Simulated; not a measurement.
## ZrTa7C8 (random rock-salt alloy of TaC and ZrC): pressure against volume, fitted and tested on a withheld row

System: ZrTa7C8 (random rock-salt alloy of TaC and ZrC), 28 Ta, 32 C and 4 Zr in the cell. Rock-salt TaC, 2 x 2 x 2 conventional cells, 4 of 32 Ta sites given to Zr at random (x = 0.125), lattice by Vegard's rule (a = 4.486 A); displaced by a Gaussian of 0.02 A. From the study “Scanning the volume in random rock-salt alloy of TaC and ZrC”.

Method: Kohn-Sham DFT, LDA, PAW set soft_1, plane waves. With the ions carried along unrelaxed the modulus tends to lie above the relaxed one.

The atoms were relaxed once at the start and then carried along with the cell. A modulus read from these rows is that of clamped ions, which lies above the relaxed one where the sites aren't fixed by symmetry.

Computed values, one withheld:

```csv
volume (Å³/atom),pressure (GPa)
10.271,25.37
10.61,11.83
10.948,0.28
11.287,?
11.626,-17.98
11.964,-25.14
12.303,-31.22
```

Fit the rows given and predict the pressure at volume = 11.287 Å³/atom.

**Law.** The bulk modulus is B = −dP/d ln V, and it changes with volume, so the pressure is fitted as a parabola in u = ln(V/11.287). In symbols, P = c0 + c1 u + c2 u², with pressure in GPa.

**Fit.** Least squares on 6 rows gives c0 = -9.6013, c1 = -306.972 and c2 = 665.331.

```csv
volume (Å³/atom),u,computed,fit,computed − fit
10.271,-0.094327,25.37,25.274,0.096
10.61,-0.061855,11.83,11.932,-0.102
10.948,-0.030495,0.28,0.378,-0.098
11.626,0.029592,-17.98,-18.103,0.123
11.964,0.058251,-25.14,-25.225,0.085
12.303,0.086192,-31.22,-31.117,-0.103
```

At V = 11.287, where u = 0, the slope gives B = −dP/d ln V = 307 GPa. The fit crosses zero pressure at u = -0.0294, V = 10.96 Å³/atom.

Shape and fractional positions are held, so this modulus can lie above that of a cell free to relax.

**Prediction.** At volume = 11.287 Å³/atom, u = 0, so the law predicts -9.601 GPa. The computed value is -9.58 GPa, 0.021 above the prediction (0.2 % of it). The row lies between fitted rows, so this is an interpolation. The miss is smaller than the rms residual of the fit, 0.102.

Wall times in the study that this comes from, which may hold more runs than are used here (single point, LDA, ZrTa7C8, 64 atoms, k-mesh 2×2×2, cutoff 420 eV): 7 runs, 38 to 52 s each, on 4 threads of Arm Neoverse V2, shared host.

[Logs are printed without paths, hosts, clocks, repeated set-up lines and the standing remarks that a program may print on its own settings, such as how far it seeks lower states.]

[Hosts, paths, dates, database ids (printed as entryN), source tags and the programs' standing remarks are cut or masked in the printed files.]

[Scripts of this kind were picked in part by their result: those with far moves, changed bonds, near-zero gaps or large misses at database cells are mostly left out.]
